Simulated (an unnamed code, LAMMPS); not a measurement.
# Glassy 50P2O5-25K2O-25CaO (mol %) (76 atoms): where an added charge goes, part 2 of 4

Aim: add and remove one electron in glassy 50P2O5-25K2O-25CaO (mol %) (76 atoms), with atoms held and relaxed, and read trapping energy and localisation.

unnamed code; Kohn-Sham DFT, LDA, PAW (set soft_2), plane waves.

The cell: 16 P, 8 K, 4 Ca and 48 O. The quench rate of 8 K/ps far exceeds what a furnace or splat quench reaches. The starting topology of bonds comes from the classical model. Sampling is at Γ alone, for a cell whose shortest periodic width is 11 Å.

So far. Step 2 (Single point at the start): The r.m.s. force at the start is 1.3 eV/Å. Step 3 (Relaxation): The relaxation converged after 40 steps, 10.6 eV below its start, with a largest force component of 0.038 eV/Å.

**4. Single point at the relaxed geometry**

One more single point at the end of the walk gives the fuller output and checks the residual forces.

The input, input.yaml:

```yaml
crystal:
  lattice:
    - [10.5067, 0.0, 0.0]
    - [0.0, 10.5067, 0.0]
    - [0.0, 0.0, 10.5067]
  atoms:
    - { symbol: P, position: [0.02784, 0.1035, 0.69913] }
    - { symbol: P, position: [0.96015, 0.89145, 0.15666] }
    - { symbol: P, position: [0.18671, 0.37846, 0.23616] }
    - { symbol: P, position: [0.8842, 0.47184, 0.89946] }
    - { symbol: P, position: [0.80536, 0.70975, 0.00608] }
    - { symbol: P, position: [0.36767, 0.80205, 0.32991] }
    [... 64 atom lines left out ...]
    - { symbol: O, position: [0.63702, 0.46786, 0.37894] }
    - { symbol: O, position: [0.55403, 0.14027, 0.60707] }
    - { symbol: O, position: [0.3626, 0.8454, 0.02459] }
    - { symbol: O, position: [0.07441, 0.85527, 0.07635] }
    - { symbol: O, position: [0.95465, 0.2033, 0.6129] }
    - { symbol: O, position: [0.5135, 0.43806, 0.18354] }
kpoints:
  mp_grid: { grid: [1, 1, 1] }
hamiltonian:
  xc: lda
scf:
  occupations: { method: gaussian, width: 0.025 }
output:
  forces: true
  stress: true
  populations: true
  dos:
    method: { smearing: { sigma: 0.1 } }
    de: 0.1
    projected: { site_lists: { Ca: [Ca], K: [K], O: [O], P: [P] } }
  eigenvalues: true
  write_density: true
  write_potential: true
  volumetric_format: npy
  elf: true
```

The run is started by

```bash
$ dft run input.yaml --threads 4 --pin off --max-ram 8192MiB --backend cpu --events-out ev --progress --plain --runs-dir out
```

Numbers of over 12 decimals in the logs are rounded to 6 here.

Output:

```text
[...]
Crystal: 76 atoms, lattice volume = 1159.842 Å³
Basis set: ecut = 420 eV, 22743 PW (Γ)
Bands: 316, of which v1, the nominal top of the filled ones, is band 240 counted from 1 (239 counted from 0)
Symmetry: 1 space group operations
[...]
k-points: 1
[...]
SCF iter   1: F=—  HF=-57386.400044 eV  |F-HF|=—  |Δ(HF+E_count)|=         —  Δρ=1.19e-2  dr2=1.43e0  ethr=1.77e-3  ⟨swp⟩=8.0  Hψ=1720  notcnv=0  defer=65
[...]
SCF iter  10: F=-57385.974846 eV  HF=-57385.974846 eV  |F-HF|=3.49e-8  |Δ(HF+E_count)|=   5.36e-8  Δρ=1.96e-6  dr2=5.73e-8  ethr=2.08e-11  ⟨swp⟩=27.0  Hψ=3597  notcnv=0
SCF 1 converged in 10 iterations: F = -57385.974846 eV  dr2 = 5.73e-8
[...]
SCF converged after 10 iterations
Free energy (F): -57385.974846 eV
[...]
Internal energy: -57385.974846 eV  (E = F + TS)
E sigma→0 (E₀):  -57385.974846 eV
Fermi energy:    5.221106 eV
[...]
--- Forces (eV/Å), atoms counted from 1 ---
  atom   1  P      0.02761335     0.01661084     0.01042486
  atom   2  P     -0.02213386    -0.01874097     0.00977379
  atom   3  P      0.00972586     0.01420780     0.01177119
  atom   4  P      0.00897119     0.01507733    -0.01036823
  atom   5  P     -0.01956940     0.00875538    -0.01055460
  atom   6  P      0.01444852     0.00156834    -0.00073390
  atom   7  P     -0.00535656    -0.00414527     0.01669970
  atom   8  P     -0.01755013    -0.02321874     0.00536085
  atom   9  P      0.01244204    -0.00122455     0.01816396
  atom  10  P      0.01380450     0.01798577     0.01805670
  atom  11  P      0.00617423     0.00398670    -0.01261470
  atom  12  P      0.02873166    -0.02838861     0.01213507
  atom  13  P     -0.01426159    -0.00394373    -0.00719445
  atom  14  P      0.00876415     0.00717456     0.00804864
[...]
atom  75  O     -0.02076365    -0.01596640     0.00213510
  atom  76  O      0.00409928    -0.01817766    -0.01018401
  max |Σ_I F_I| component: 1.44e-4 eV/Å
--- Stress (GPa, compression-positive) ---
       -1.313205      -0.755693      -0.519364
       -0.755693      -1.565362       1.085491
       -0.519364       1.085491      -2.633067
  P = ⅓ Tr σ = -1.8372 GPa (-18.372 kbar)
--- Band table (eV) ---
[...]
--- Löwdin populations: 76 sites ---
  site symbol       q [e]
     0      P      2.8959
     1      P      2.9159
     2      P      2.8611
[...]
75      O      6.7211
  spilling = 0.015852 (of n_electrons = 480.000000)
```

Elapsed: 8.4 s, on 4 threads of Intel Xeon 6975P-C (Granite Rapids), shared host; peak memory 1.3 GiB.

Numbers from this run:

- free energy: -57385.9748 eV
- free energy per atom: -755.0786 eV/atom
- SCF cycles: 10
- pressure: -1.837 GPa
- r.m.s. force component: 0.00939 eV/Å
- longest force: 0.04696 eV/Å
- Fermi energy: 5.221 eV
- gap (highest filled to lowest empty level): 3.623 eV
- spilling of the projection: 0.01585

Density of states as counts of states in windows of 1 eV (from the Fermi level), total and the larger projections:

```
from (eV)  to (eV)  total   O p  P p  O s   K p
      -18      -16    0.0   0.0  0.0  0.0   0.0
      -16      -15    2.8   1.6  0.4  0.3   0.0
      -15      -14    1.3   0.7  0.2  0.2   0.0
      -14      -13   43.0   5.1  1.3  0.8  34.7
      -13      -12   19.0   4.6  1.2  0.7  11.7
      -12      -11    8.0   5.2  1.7  0.5   0.1
      -11      -10    6.0   4.0  1.3  0.3   0.0
      -10       -9    2.4   1.6  0.2  0.4   0.0
       -9       -8   27.5  18.9  2.5  4.1   0.2
       -8       -7   32.9  24.4  3.2  3.5   0.2
       -7       -6   37.4  31.2  2.4  2.2   0.2
       -6       -5   38.1  33.5  1.8  1.2   0.2
       -5       -4   49.8  45.9  1.6  0.4   0.2
       -4       -3   49.1  46.6  0.8  0.2   0.2
       -3       -2   16.0  15.4  0.2  0.0   0.0
       -2       -1    2.7   2.7  0.0  0.0   0.0
       -1        1    0.0   0.0  0.0  0.0   0.0
        1        2    2.0   0.1  0.1  0.5   0.0
        2        3    2.4   0.3  0.2  0.3   0.0
        3        4   18.7   1.4  2.0  1.5   0.0
        4        5   39.7   3.3  6.3  2.1   0.0
```

Between -26 and -18 eV lie 120 more states.

The stored curve holds about 456 of the 480 electrons; the rest, give or take the few that broadening carries across the Fermi level, lie in deeper levels below its range.

The levels nearest the highest filled one (over half full), pooled over k-points and spins:

```csv
level less the highest filled one (eV),occupation
-0.776,2
-0.753,2
-0.606,2
-0.535,2
-0.216,2
0,2
3.62,0
4.66,0
4.86,0
5.07,0
5.12,0
5.34,0
```

Electrostatic potential energy in the ac plane at fractional y = 0.691, with atoms of P and K and Ca and O within 0.2 Å of it. With pseudopotentials it is smooth inside the atoms' cores, unlike the true potential.

Ten even steps from '0' (-41 eV) to '9' (10 eV), each cell a mean:
```
999987567899999999998840005899
999999889999998878899986568999
999987899999998767899999899999
999964799999998777899999999999
999987899999999888999999999999
999999999999999999999999999999
999999999999999999999999999999
679999999999988999999999999998
679999999999988889998999999998
999999999999998877622599999999
999999999999998656300389999999
998889999999998767633699999999
875568999999986788999999999999
730026899999953489999999999998
620016899999864699988899999998
852257999888899998754689999999
987789995358999997300168999999
999999971016999997200058999999
999999983138999998522478999999
999998888899999999887889999999
999986567899999999999999889999
999862014799999999997787678999
999840001789999999963341016899
999862004799999999974320003799
```
Columns run along a (10.5 Å; values clipped at the 3rd and 97th percentile), rows up along c (10.5 Å). Atoms in or near the plane, at fractional coordinates: P at (0.81, 0.01), K at (0.67, 0.27), K at (0.09, 0.40), Ca at (0.22, 0.05), O at (0.66, 0.56), O at (0.31, 0.25).

ELF in the ac plane at fractional y = 0.691, with atoms of P and K and Ca and O within 0.2 Å of it. It is the smooth field of the valence electrons, not physical close to the nuclei.

Ten even steps from '0' (0.00) to '9' (0.87), each cell a mean:
```
100014553000000121157762136665
001343210000003675212234433443
004899863000015898510013311111
015899985000004788610011100000
002689973000000244300000000000
321245420000011000000000000013
874100000001356520000000000037
997300110003788730134300021148
998400110015898632578840011048
886300000013566535888982000026
321000000000123348855995000012
012321000000134435889985100000
589985100002688742467753000001
899998200003899972011100000004
998898201212589981023210000004
799995136753246731699973000001
257741279887311105998995100000
001101598578610018987995001000
000001599898610016999971035310
000000136886300001355310378630
000025642121000000122211367630
000179998200000003688753355310
000289999400000004899885133210
000179998300000002698883025543
```
Columns run along a (10.5 Å), rows up along c (10.5 Å). Atoms in or near the plane, at fractional coordinates: P at (0.81, 0.01), K at (0.67, 0.27), K at (0.09, 0.40), Ca at (0.22, 0.05), O at (0.66, 0.56), O at (0.31, 0.25).

Filled and empty levels are parted by 3.62 eV (at Γ alone); a local or semilocal functional tends to put such gaps too low. In a disordered cell it changes from sample to sample, and tail or defect levels can set it.

**5. An extra electron, atoms held**

The electron count changes by one with the atoms held: a vertical process, on a uniform background, with spin and a narrow Fermi–Dirac smearing. Its energy against the neutral cell hangs on the program's zero of potential.

The input, input.yaml:

```yaml
crystal:
  lattice:
    - [10.5067, 0.0, 0.0]
    - [0.0, 10.5067, 0.0]
    - [0.0, 0.0, 10.5067]
  atoms:
    [... the 76 atom lines of step 4 ...]
total_charge: -1
kpoints:
  mp_grid: { grid: [1, 1, 1] }
hamiltonian:
  xc: lda
scf:
  occupations: { method: fermi_dirac, width: 0.01 }
  lower_state_search: "off"
output:
  forces: true
  stress: true
  populations: true
  dos:
    method: { smearing: { sigma: 0.15 } }
    de: 0.1
    projected: { site_lists: { Ca: [Ca], K: [K], O: [O], P: [P] } }
  eigenvalues: true
  write_density: true
  write_potential: true
  volumetric_format: npy
magnetization:
  spin_polarized: true
  initial_magnetization: 1
```

Output:

```text
[...]
Crystal: 76 atoms, lattice volume = 1159.842 Å³
Basis set: ecut = 420 eV, 22743 PW (Γ)
Bands: 317, of which v1, the nominal top of the filled ones, is band 241 counted from 1 (240 counted from 0)
Symmetry: 1 space group operations
[...]
k-points: 1
[...]
Starting moments: Σ|m| = 1 μB on 76 of 76 sites
[...]
SCF iter   1: F=—  HF=-57442.672709 eV  |F-HF|=—  |Δ(HF+E_count)|=         —  Δρ=4.59e-2 (↑4.40e-2 ↓4.59e-2)  dr2=2.28e2  dr2_m=3.16e-1  M=1.000 μB ∫|m|=1.050 μB  β_m=1.00  ethr=3.10e-3  ⟨swp⟩=11.0  Hψ=3749  notcnv=0  defer=90
[...]
spin=Collinear: Resta preconditioning applied to the charge; magnetization (m = ρ↑ − ρ↓) channel mixes plain (no charge-response kernel on spin).
SCF iter   2: F=—  HF=-57404.954380 eV  |F-HF|=—  |Δ(HF+E_count)|=         —  Δρ=2.73e-2 (↑2.56e-2 ↓2.73e-2)  dr2=7.05e1  dr2_m=2.68e-1  M=0.204 μB ∫|m|=0.338 μB  β_m=0.30  ethr=3.10e-3  ⟨swp⟩=4.0  Hψ=1251  notcnv=0  defer=138
[...]
spin=Collinear: Kerker preconditioning applied to the charge; magnetization (m = ρ↑ − ρ↓) channel mixes plain (no charge-response kernel on spin).
SCF iter   3: F=—  HF=-57397.558435 eV  |F-HF|=—  |Δ(HF+E_count)|=    7.40e0  Δρ=1.97e-2 (↑1.90e-2 ↓1.97e-2)  dr2=4.86e1  dr2_m=1.39e-1  M=0.295 μB ∫|m|=0.392 μB  β_m=0.30  ethr=3.10e-3  ⟨swp⟩=4.0  Hψ=1202  notcnv=0  defer=142
[...]
SCF iter  10: F=—  HF=-57378.995084 eV  |F-HF|=—  |Δ(HF+E_count)|=   6.05e-2  Δρ=1.25e-3 (↑1.25e-3 ↓1.19e-3)  dr2=1.77e-1  dr2_m=1.98e-3  M=0.871 μB ∫|m|=0.889 μB  β_m=0.30  ethr=8.23e-5  ⟨swp⟩=5.0  Hψ=727  notcnv=0  defer=144
[...]
spin-set hold released at iteration 10 (site moments contracting): the magnetisation degrees of freedom join the quasi-Newton model from the next iteration; the mixer history was flushed
SCF iter  11: F=—  HF=-57378.993559 eV  |F-HF|=—  |Δ(HF+E_count)|=   1.53e-3  Δρ=8.89e-4 (↑8.79e-4 ↓8.89e-4)  dr2=1.45e-1  dr2_m=1.13e-3  M=0.900 μB ∫|m|=0.919 μB  β_m=0.63  ethr=3.68e-5  ⟨swp⟩=5.5  Hψ=688  notcnv=0  defer=141
[...]
SCF iter  20: F=-57378.962037 eV  HF=-57378.962037 eV  |F-HF|=1.60e-9  |Δ(HF+E_count)|=   4.09e-9  Δρ=5.09e-7 (↑5.09e-7 ↓5.06e-7)  dr2=1.46e-8  dr2_m=8.77e-11  M=0.965 μB ∫|m|=0.994 μB  ethr=2.08e-11  ⟨swp⟩=45.5  Hψ=8359  notcnv=0
SCF 1 converged in 20 iterations: F = -57378.962037 eV  dr2 = 1.46e-8
[...]
SCF converged after 20 iterations
Magnetization: 0.9654 μB (240.9827 up, 240.0173 down)
Absolute magnetization: 0.9959 μB (∫|ρ↑−ρ↓|, with the PAW one-centre terms)
[...]
Per-site moments (μB) at R_I (Å): [(0.00183228, 0.613811), (0.000946942, 0.617065), (0.00441659, 0.609307), (0.000683534, 0.616439), (0.000568142, 0.612369), [...]
Free energy (F): -57378.962037 eV
[...]
Internal energy: -57378.960291 eV  (E = F + TS)
E sigma→0 (E₀):  -57378.961164 eV
Entropy (-TS):   -0.001746 eV (-0.023 meV/atom)
Fermi energy:    7.030810 eV
[...]
--- Forces (eV/Å), atoms counted from 1 ---
  atom   1  P      0.16240192     0.03628683     0.11923204
  atom   2  P      0.00379271     0.06217814     0.07000585
  atom   3  P     -0.28814179     0.11374546     0.19513633
  atom   4  P     -0.02106138    -0.13019237     0.10298920
  atom   5  P      0.04373624    -0.05387970     0.08099213
  atom   6  P     -0.08034823    -0.04425057    -0.00795750
  atom   7  P      0.08380849    -0.05093192     0.09896270
  atom   8  P     -0.10740454    -0.08423505     0.04860143
  atom   9  P     -0.03845002     0.07395093     0.00286618
  atom  10  P     -0.02672960     0.02607892    -0.07311836
  atom  11  P      0.06225127    -0.08408367    -0.00034101
  atom  12  P      0.01467606     0.10071297     0.00133389
  atom  13  P     -0.05614099    -0.02892709    -0.11850816
  atom  14  P     -0.00211317    -0.03086306    -0.05952576
[...]
atom  75  O     -0.04498216     0.01615743    -0.01312153
  atom  76  O      0.02197446     0.12112671    -0.06541333
  max |Σ_I F_I| component: 1.01e-4 eV/Å
--- Stress (GPa, compression-positive) ---
       -0.890659      -0.730009      -0.517185
       -0.730009      -1.219230       0.959290
       -0.517185       0.959289      -2.107447
  P = ⅓ Tr σ = -1.4058 GPa (-14.058 kbar)
--- Band table (eV) ---
[...]
--- Löwdin populations: 76 sites ---
  site symbol       q [e]    m [muB]
     0      P      2.9036     0.0075
     1      P      2.9179     0.0011
     2      P      2.8770     0.0193
[...]
75      O      6.7267     0.0061
  spilling = 0.015939 (of n_electrons = 481.000000)
```

Wall time 24 s (4 threads); peak memory 2.1 GiB; 91 s of CPU time.

An extra electron, atoms held: the energy stands 7.01 eV above that of the reference, with a moment of 0.97 μB.

The levels nearest the highest filled one (over half full), pooled over k-points and spins:

```csv
level less the highest filled one (eV),occupation
-3.91,1
-3.65,1
-3.65,1
0,0.983
0.0808,0.017
1.08,0
1.19,0
1.21,0
```

Spin density in the ac plane at fractional y = 0.691, with atoms of P and K and Ca and O within 0.2 Å of it.

Ten even steps from '0' (-0.70 × 1e-3 e/Å³) to '9' (4.74 × 1e-3 e/Å³), each cell a mean:
```
222111112222222111111122222111
221111122222222111111223321111
211111112222222111112222222112
211111112222221111122222222222
221111111222221112222222222222
111111111221111122222222222211
111111111211111122222222221111
101112222211111112222222221111
111122222221111122111112222111
111223333222111231024112233221
222234433322222341299212344332
221234443322112231143113455543
212113443322111111111134566654
247302333321123211112245667764
236301222221111111111245677775
312211111111111111122135677765
421111112421122221146314566665
443222114841122222015512455555
443332111111122222113312333444
444332111111122222211111222233
334432111111222222111111111123
333321221111222222111111211122
223213421122222221111111222112
222213311222222211111111122111
```
Columns run along a (10.5 Å), rows up along c (10.5 Å). Atoms in or near the plane, at fractional coordinates: P at (0.81, 0.01), K at (0.67, 0.27), K at (0.09, 0.40), Ca at (0.22, 0.05), O at (0.66, 0.56), O at (0.31, 0.25).

(Continued in part 3 of 4.)

[Logs are printed without paths, hosts, clocks, repeated set-up lines and the standing remarks that a program may print on its own settings, such as how far it seeks lower states.]

[Hosts, paths, dates, database ids (printed as entryN), source tags and the programs' standing remarks are cut or masked in the printed files.]
